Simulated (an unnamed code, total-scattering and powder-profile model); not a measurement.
# Reading a pair distribution function

The sample is crystalline Zn2CoS2O. Simulated PDF in the usual small-box form: Gaussian pair peaks weighted by bi bj/⟨b⟩² (atomic numbers for X-rays), the baseline −4πρ₀r, resolution damping and a Fourier cut at Qmax. Settings: X-ray weights (bi = Z), Uiso Zn 0.0125, Co 0.0129, S 0.0119, O 0.0159 Å², Qmax 30 Å⁻¹, Qdamp 0.045 Å⁻¹, Qbroad 0.017 Å⁻¹, δ₂ 1 Å², r up to 10.0 Å.

r (Å), G (Å⁻²) and a bar from the least value:
```
     1.00      -0.78 #######
     1.20      -0.93 #######
     1.40      -1.08 ######
     1.60      -1.22 ######
     1.80      -1.16 ######
     2.00      -0.24 #########
     2.20       2.04 ################
     2.40       0.43 ###########
     2.60      -1.80 ####
     2.80      -2.07 ###
     3.00      -1.44 #####
     3.20      -0.64 #######
     3.40       0.86 ############
     3.60       3.80 #####################
     3.80       2.54 #################
     4.00       1.04 #############
     4.20       1.73 ###############
     4.40      -0.78 #######
     4.60      -2.15 ###
     4.80      -2.06 ###
     5.00      -1.82 ####
     5.20      -0.64 #######
     5.40      -0.54 ########
     5.60      -1.00 ######
     5.80      -0.62 ########
     6.00       1.46 ##############
     6.20       3.13 ###################
     6.40       2.37 #################
     6.60      -0.09 #########
     6.80      -1.07 ######
     7.00      -0.78 #######
     7.20      -0.52 ########
     7.40       0.47 ###########
     7.60       0.98 #############
     7.80       0.58 ###########
     8.00      -0.02 #########
     8.20      -0.81 #######
     8.40      -2.58 #
     8.60      -3.02 
     8.80      -1.60 ####
     9.00      -0.88 #######
     9.20       0.96 ############
     9.40       6.55 ##############################
     9.60       6.35 #############################
     9.80       0.97 #############
    10.00      -2.87
```

**Question.** Assign the peaks at low r and give the coordination.

| maximum (Å) | G (Å⁻²) | heaviest pairs near it |
| --- | --- | --- |
| 2.24 | 2.2 | Zn–S 2.263 to 2.291 Å, 3.5 per Zn on average; Co–O 2.112 Å, 3 per Co on average |
| 3.63 | 3.9 | Zn–Zn 3.575 Å, 6 per Zn on average; Co–Co 3.575 Å, 6 per Co on average; S–S 3.575 Å, 6 per S on average |
| 4.19 | 1.7 | Zn–S 4.238 Å, 6 per Zn on average; Co–S 4.216 Å, 6 per Co on average; Zn–O 4.069 Å, 3 per Zn on average |

Weights bi bj/⟨b⟩² an atom pair: Zn–Zn 2.01, Zn–Co 1.81, Zn–S 1.07, Zn–O 0.54, Co–Co 1.63, Co–S 0.96, Co–O 0.48, S–S 0.57, S–O 0.29, O–O 0.14.

Further pairs under 3.3 Å, not among the heaviest above: Zn–O 1.944 Å, 0.5 per Zn; Co–S 2.235 Å, 1 per Co; Zn–Co 3.161 Å, 1.5 per Zn.

Some elements scatter nearly alike (Zn and Co), so their split among the neighbours comes from the model, not from G(r).

Below the shortest distance G follows −4πρ₀r with ρ₀ = 0.0618 Å⁻³, a slope of -0.776 Å⁻³. The cut at Qmax adds ripples of period 2π/Qmax = 0.21 Å.

The structure:

Space group P3m1 (no. 156), a = 3.5748 Å, c = 8.7744 Å.

```
site  atom    x    y       z
  1b    Zn  1/3  2/3  0.6980
  1c    Zn  2/3  1/3  0.3313
  1a    Co    0    0  0.9708
  1c     S  2/3  1/3  0.5924
  1a     S    0    0  0.2256
  1b     O  1/3  2/3  0.9196
```

A made-up structure: cell and coordinates come from a PBEsol relaxation of a made-up starting structure.

Measured cost: 53 s on 4 threads of Arm Neoverse V1, shared host (unnamed code, cell relaxation, PBEsol, spin-polarised, Zn2CoS2O, 6 atoms, k-mesh 9×9×3, cutoff 420 eV).

[Logs are printed without paths, hosts, clocks, repeated set-up lines and the standing remarks that a program may print on its own settings, such as how far it seeks lower states.]

[A formula made up here can match a known compound.]
